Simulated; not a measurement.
# Mo (Im-3m): ballistic conductance

Is Mo (Im-3m) a good ballistic conductor?

Calculated with an electronic-structure code; plane-wave DFT, PBE, PAW files; ballistic transport by layer matching (Landauer), zero bias.

### 1. Set-up

Symmetry: Im-3m, No. 229, cubic system. The conventional cell has a = 3.147 Å, b = 3.147 Å, c = 3.147 Å, α = 90.00°, β = 90.00°, γ = 90.00°. Mo has 8 Mo at 2.73 Å nearest.

### 2. Ground state

A single point of the primitive cell comes first: the pressure and the density of states show where the cell and the Fermi level stand, and the states by energy give velocity sums over the whole Fermi surface.

Input file input.yaml:

```yaml
crystal:
  lattice:
    - [-1.5735, 1.5735, 1.5735]
    - [1.5735, -1.5735, 1.5735]
    - [1.5735, 1.5735, -1.5735]
  atoms:
    - { symbol: Mo, position: [0.0, 0.0, 0.0] }
hamiltonian:
  xc: pbe
scf:
  occupations: { method: fermi_dirac, width: 0.1 }
kpoints:
  mp_grid: { grid: [18, 18, 18] }
output:
  states_by_energy: { minimum_broadening: 0.025 }
  dos: { projected: false, e_range: [-8, 6], de: 0.05 }
  forces: true
  stress: true
```

Started as:

```console
dft run input.yaml --threads 8 --pin off --max-ram 14336MiB --backend cpu --events-out ev --progress --plain --runs-dir out
```

Numbers of over 12 decimals in the logs are rounded to 6 here.

The log of the run:

```text
Engine: dft, aarch64-unknown-linux-gnu
Pseudopotentials: kind: paw
Pseudopotential: Mo, paw, valence charge 14, recommended cutoff 420 eV (normal), Mo.paw
Functional definition: PBE
  parameter kappa = 0.804
  parameter beta = 0.066725
  exchange = pbe_x(kappa = kappa, mu = beta*pi^2/3)
  correlation = pbe_c(beta = beta)
Crystal: 1 atoms, lattice volume = 15.583 Å³
Basis set: ecut = 420 eV, 321 PW (Γ), exchange–correlation on 40×40×40 points (8 copies of the dense FFT grid, shifted against one another)
Bands: 11, of which v1, the nominal top of the filled ones, is band 7 counted from 1 (6 counted from 0)
Symmetry: 48 space group operations
Space group: Im-3m (ITA 229), of the structure as read, at distance tolerance 2.5e-5 Å
k-points: 195 of 5832
Non-local potential: Mo, projectors of the file, l = 0: 3, l = 1: 2, l = 2: 2, l = 3: 1
PAW form: soft (Blöchl's): semilocal exchange-correlation on the pseudo side does not see the compensation charge
PAW one-centre angular grid: Mo, 590 points (default); XC on 64 Gauss nodes
Initial density: superposition of atomic densities (neutral atoms: chi_scale 0, normalization atom), corrected by the library's trained network
Initial wavefunctions: pseudopotential atomic-orbital guess
Functional: x = pbe(κ = 0.804, μ = 0.219515), c = pbe(β = 0.066725)
SCF iter   1: F=—  HF=-4956.028088 eV  |F-HF|=—  |Δ(HF+E_count)|=         —  Δρ=2.87e-3  dr2=6.19e-4  ethr=1.77e-3  ⟨swp⟩=5.0  Hψ=12515  notcnv=0
preconditioner: auto → none  [metal: Δε(μ)=0.018 eV  Ē_g=8.358 eV  σ=0.100 eV  W_gap=0.04  n_scr=0 (ndim 8)  ℏωp=23.0 eV  f_vac=0.000  D(μ)=0.65/eV (n_scr^D=0)]
SCF iter   2: F=—  HF=-4956.028030 eV  |F-HF|=—  |Δ(HF+E_count)|=   5.81e-5  Δρ=1.41e-3  dr2=1.15e-4  ethr=4.42e-6  ⟨swp⟩=2.6  Hψ=4704  notcnv=0
SCF iter   3: F=—  HF=-4956.028044 eV  |F-HF|=—  |Δ(HF+E_count)|=   1.39e-5  Δρ=2.98e-4  dr2=1.05e-5  ethr=8.23e-7  ⟨swp⟩=2.0  Hψ=3506  notcnv=0
SCF iter   4: F=—  HF=-4956.028041 eV  |F-HF|=—  |Δ(HF+E_count)|=   2.39e-6  Δρ=5.96e-5  dr2=1.94e-7  ethr=7.48e-8  ⟨swp⟩=2.3  Hψ=2918  notcnv=0
iter 5 did not close the SCF: its close was put off for the readings that it lacked (scf_convergence_deferred on its scf_iter line)
SCF iter   5: F=-4956.028041 eV  HF=-4956.028041 eV  |F-HF|=2.47e-8  |Δ(HF+E_count)|=   1.91e-9  Δρ=2.40e-5  dr2=3.46e-8  ethr=1.38e-9  ⟨swp⟩=2.0  Hψ=3513  notcnv=0
SCF iter   6: F=-4956.028041 eV  HF=-4956.028041 eV  |F-HF|=2.68e-9  |Δ(HF+E_count)|=   1.22e-8  Δρ=8.67e-6  dr2=3.93e-9  ethr=2.47e-10  ⟨swp⟩=2.0  Hψ=7166  notcnv=0
SCF 1 converged in 6 iterations: F = -4956.028041 eV  dr2 = 3.93e-9
  greatest PAW one-centre occupation: 0.998 electrons in one spin orbital (limit 2), on the Mo atom at site 0 (counted from 0), in its partial waves of l = 0
NSCF: frozen V_eff on 8 k-points
SCF converged after 6 iterations
Free energy (F): -4956.028041 eV
Harris-Foulkes:  -4956.028041 eV  (|F-HF|=2.68e-9)
Internal energy: -4956.006084 eV  (E = F + TS)
E sigma→0 (E₀):  -4956.017063 eV
Entropy (-TS):   -0.021958 eV (-21.958 meV/atom)
Fermi energy:    21.191867 eV
--- Per-component energies (eV) ---
  E_band       = -53.812332
  E_kinetic    = 441.215947
  E_local      = -781.612622  (includes V_loc(G=0)·N_el)
  E_nonlocal   = 142.636975
  E_hartree    = 258.572981
  E_xc         = -183.687622
  E_vxc        = -229.278388  (∫ρ·V_xc dr)
  E_paw        = -3201.241156  (= ΣΔE_a)
  E_vpaw       = -143.918897  (= ΣTr[D̂ρ^β])
  E_aug_tail   = 0.000041  (compensation charges beyond the density's cutoff)
  E_ewald      = -1631.890628
  E_smearing   = -0.021958  (= −TS)
  E_closure    = -0.000000  (closes the sum)
  Σ components = -4956.028041   (vs F -4956.028041, Δ=0.00e0)
--- Forces (eV/Å), atoms counted from 1 ---
  atom   1  Mo    -0.00000000     0.00000000     0.00000000
  max |Σ_I F_I| component: 6.16e-32 eV/Å
--- Stress (GPa, compression-positive) ---
        3.570035       0.000000      -0.000000
       -0.000000       3.570035      -0.000000
        0.000000       0.000000       3.570035
  P = ⅓ Tr σ = 3.5700 GPa (35.700 kbar)
--- Band table (eV; the first three rows and the last of 195) ---
  k-point 0: bands = [... 3 lower, -13.3526, 13.9438, 19.8121, 19.8121, 19.8121, 22.8468, 22.8468, 35.8789]
  k-point 1: bands = [... 3 lower, -13.3529, 14.0813, 19.7343, 19.7999, 19.9410, 22.7304, 22.8487, 35.9820]
  k-point 2: bands = [... 3 lower, -13.3539, 14.4737, 19.5182, 19.7457, 20.3225, 22.4740, 22.8599, 36.2299]
  k-point 194: bands = [... 3 lower, -14.3261, 15.7232, 15.7232, 25.1758, 25.1758, 25.1758, 30.2559, 30.2559]
```

Elapsed: 33 s, on 8 threads of Arm Neoverse N1, shared host; peak memory 0.84 GiB.

The column dr2 measures how far the density is from self-consistency, as an energy; F and HF (Harris–Foulkes) agree once it is small.

This step gave:

- free energy: -4956.0280 eV
- energy at zero smearing: -4956.0171 eV
- Fermi energy: 21.19 eV
- pressure: 3.570 GPa

Cut short of the highest computed levels, where the bands run out. Density of states against energy, zero at the Fermi level; read off at these points:

```
energy (eV)  density of states (states/eV a cell)
     -7.250                                1.1e-4
     -7.000                                0.0269
     -6.750                                0.0445
     -6.500                                0.0593
     -6.250                                0.0737
     -6.000                                0.0909
     -5.750                                 0.111
     -5.500                                 0.138
     -5.250                                 0.460
     -5.000                                 0.977
     -4.750                                  1.10
     -4.500                                  1.26
     -4.250                                  1.48
     -4.050                                  1.53
     -4.000                                  1.48
     -3.750                                  1.21
     -3.500                                 0.484
     -3.250                                  1.53
     -3.000                                  2.51
     -2.750                                  1.39
     -2.500                                  1.01
     -2.250                                 0.813
     -2.000                                  1.07
     -1.750                                  2.25
     -1.700                                  2.66
     -1.500                                  1.51
     -1.250                                 0.734
     -1.000                                 0.583
     -0.750                                 0.516
     -0.500                                 0.511
     -0.250                                 0.507
      0.000                                 0.572
      0.250                                 0.827
      0.500                                 0.999
      0.750                                  1.05
      1.000                                  1.29
      1.250                                  1.43
      1.500                                  1.32
      1.700                                  1.77
      1.750                                  1.50
      2.000                                  1.35
      2.250                                  1.77
```

The pressure of 3.6 GPa shows that this functional would expand the cell, by an amount that the stiffness sets; the lattice is kept as given.

### 3. Current along the normal of (100)

The cell is set up so that its first two vectors span the (100) plane. A perfect crystal passes every channel, so the count of right-moving states at the Fermi level is the result. The mesh across the current, 26×26, is finer than the density's, because channels open and close sharply across the zone. Energies from -0.27 to 0.27 eV in steps of 0.036 eV cover the slope of the Fermi function at 300 K, so the program can form a conductance.

System of this step: Mo. The structure is cubic, space group Im-3m (No. 229). Conventional cell: a = 3.147 Å, b = 3.147 Å, c = 3.147 Å, α = 90.00°, β = 90.00°, γ = 90.00°. Nearest to Mo lie 8 Mo at 2.73 Å. built on the (1 0 0) plane.

Input file input.yaml:

```yaml
crystal:
  lattice:
    - [3.147, 0.0, 0.0]
    - [0.0, 3.147, 0.0]
    - [0.0, 0.0, 3.147]
  atoms:
    - { symbol: Mo, position: [0.0, 0.0, 0.0] }
    - { symbol: Mo, position: [0.5, 0.5, 0.5] }
hamiltonian:
  xc: pbe
scf:
  occupations: { method: fermi_dirac, width: 0.1 }
kpoints:
  mp_grid: { grid: [13, 13, 13] }
output:
  transmission:
    leads: [[0, 0]]
    kmesh: [26, 26]
    e_range: [-0.27, 0.27]
    de: 0.036
```

The log of the run:

```text
[...]
Crystal: 2 atoms, lattice volume = 31.167 Å³
Basis set: ecut = 420 eV, 619 PW (Γ)
Bands: 18, of which v1, the nominal top of the filled ones, is band 14 counted from 1 (13 counted from 0)
Symmetry: 96 space group operations
[...]
k-points: 84 of 2197
[...]
SCF iter   1: F=—  HF=-9912.059621 eV  |F-HF|=—  |Δ(HF+E_count)|=         —  Δρ=2.69e-3  dr2=1.06e-3  ethr=1.77e-3  ⟨swp⟩=5.2  Hψ=6661  notcnv=0
[...]
SCF iter   6: F=-9912.059568 eV  HF=-9912.059568 eV  |F-HF|=2.93e-8  |Δ(HF+E_count)|=   1.59e-7  Δρ=1.41e-5  dr2=3.42e-8  ethr=3.57e-10  ⟨swp⟩=2.0  Hψ=3032  notcnv=0
SCF 1 converged in 6 iterations: F = -9912.059568 eV  dr2 = 3.42e-8
[...]
transmission: 66 of 630 steps passed
transmission: 126 of 630 steps passed
[...]
transmission: 630 of 630 steps passed
SCF converged after 6 iterations
Free energy (F): -9912.059568 eV
[...]
Internal energy: -9912.017473 eV  (E = F + TS)
E sigma→0 (E₀):  -9912.038520 eV
Entropy (-TS):   -0.042096 eV (-21.048 meV/atom)
Fermi energy:    21.192556 eV
[...]
--- Band table (eV; the first three rows and the last of 84) ---
  k-point 0: bands = [... 10 lower, 15.7238, 19.8135, 19.8135, 19.8135, 22.8480, 22.8480, 25.1776, 25.1776]
  k-point 1: bands = [... 10 lower, 15.8391, 19.8046, 19.8046, 19.8714, 22.6709, 22.9096, 24.7977, 24.7977]
  k-point 2: bands = [... 10 lower, 16.1652, 19.7898, 19.7898, 20.0438, 22.1794, 23.0874, 23.9589, 23.9589]
  k-point 83: bands = [... 10 lower, 18.3463, 18.7581, 18.7581, 18.9052, 23.6121, 23.6121, 23.6129, 23.6129]
--- Transmission ---
  basis      : 89 plane waves across, 6 finite elements along
  points     : 105, standing for a mesh of 26 x 26
  filling    : by the input's occupations and mesh, since the crystals that have channels conduct as metals do. If one of these is a semiconductor, that mesh has misplaced its level
  energies   : 16 from -0.270000 to 0.270000 eV about the Fermi level, 0.036000 eV apart; the leads are filled to 0.000000 eV, and channels, transmission and decay are at 0.018000 eV
  crystal 0  : Mo2, at the sites [0, 0], period 3.1470 Å: whole cells are its period
    offset         : up to 0.0000 Å between an atom of the period and one for which it stands
    filled         : 13.9 meV under the level at which it is neutral
    channels       : 1.606509e0 a spin
    conductance    : 1.2651e15 S/m² at 300 K; may be off by some 0.0 % by where its bands' edges are placed, 4.6 % from the k-mesh, 0.1 % from the distance to neutral
    slowest decay  : 0.0038 /Å at (0.2308, 0.1923)
```

The job ended after 69 s (8 threads; peak memory 0.35 GiB; 4.3 min of CPU time).

This step gave:

| Item | Value |
| --- | --- |
| free energy | -9912.0596 eV |
| energy at zero smearing | -9912.0385 eV |
| cell area | 9.904 Å² |
| ballistic conductance of the lead | 1.27e15 S/m² |
| estimated errors of the lead's conductance | 0, 4.6, 0.1 % (band edges, k-mesh, distance from neutral) |
| lead conductance per cell | 1.617 G₀ |

Per spin. Table of open channels, zone mean, lead by energy, zero at the Fermi level:

```
energy (eV)  open channels, zone mean, lead
     -0.270                            1.54
     -0.234                            1.58
     -0.198                            1.59
     -0.162                            1.62
     -0.126                            1.60
     -0.090                            1.61
     -0.054                            1.62
     -0.018                            1.60
      0.018                            1.61
      0.054                            1.59
      0.090                            1.68
      0.126                            1.70
      0.162                            1.80
      0.198                            1.91
      0.234                            1.91
      0.270                            2.05
```

Open channels over k1 and k2. At -0.0180 eV from the Fermi level (the log's summary may quote the solved energy on the other side of it).

Ten even steps from '_' (0.00) to '@' (4.00):
```
++++++::__________++@@@@@@@@@@@@@@++__________::++++
++++++::__________++##@@@@@@@@@@##++__________::++++
++::::::____________::##@@@@@@##::____________::::::
____________________::++######++::__________________
____________________::##########::__________________
__________________::::++######++::::________________
________________::::++++++++++++++::::______________
++____________::::++++++++++++++++++::::____________
++++++______::::++++++++++++++++++++++::::______++++
@@@@##::::::::++++++@@@@@@@@@@@@@@++++++::::::::##@@
@@@@@@##++##++++++++@@@@@@@@@@@@@@++++++++##++##@@@@
@@@@@@@@######++++++@@@@@@@@@@@@@@++++++######@@@@@@
@@@@@@@@######++++++@@@@@@@@@@@@@@++++++######@@@@@@
@@@@@@@@######++++++@@@@@@@@@@@@@@++++++######@@@@@@
@@@@@@##++##++++++++@@@@@@@@@@@@@@++++++++##++##@@@@
@@@@##::::::::++++++@@@@@@@@@@@@@@++++++::::::::##@@
++++++______::::++++++++++++++++++++++::::______++++
++____________::::++++++++++++++++++::::____________
________________::::++++++++++++++::::______________
__________________::::++######++::::________________
____________________::##########::__________________
____________________::++######++::__________________
++::::::____________::##@@@@@@##::____________::::::
++++++::__________++##@@@@@@@@@@##++__________::++++
++++++::__________++@@@@@@@@@@@@@@++__________::++++
++++++++________++++@@@@@@@@@@@@@@++++________++++++
```
Columns: k1 (b1) from -0.5 to 0.462; rows upwards: k2 (b2) from -0.5 to 0.462.

K parallel (0, 0); listed up to 1.5 Å⁻¹. Im kz of the slowest decaying states against energy, zero at the Fermi level:

```
energy (eV)  decay 1 (Å⁻¹)  decay 2 (Å⁻¹)  decay 3 (Å⁻¹)
     -0.270          0.443          0.718          0.783
     -0.234          0.443          0.723          0.777
     -0.198          0.444          0.727          0.770
     -0.162          0.445          0.731          0.763
     -0.126          0.445          0.736          0.756
     -0.090          0.446          0.740          0.750
     -0.054          0.447          0.743          0.743
     -0.018          0.447          0.736          0.747
      0.018          0.448          0.728          0.751
      0.054          0.448          0.721          0.754
      0.090          0.449          0.714          0.758
      0.126          0.449          0.706          0.761
      0.162          0.450          0.699          0.764
      0.198          0.450          0.691          0.767
      0.234          0.451          0.684          0.770
      0.270          0.451          0.676          0.773
```

The program's largest error estimate for it is 4.6 %, from the k-mesh.

By hand: G/A = G0 N/A = 7.748×10⁻⁵ S × 1.617 / 9.904×10⁻²⁰ m² = 1.27×10¹⁵ S/m², with N the thermal mean of the channels per spin.

(Part 1 of 3 ends here.)

[Logs are printed without paths, hosts, clocks, repeated set-up lines and the standing remarks that a program may print on its own settings, such as how far it seeks lower states.]

[Hosts, paths, dates, database ids (printed as entryN), source tags and the programs' standing remarks are cut or masked in the printed files.]
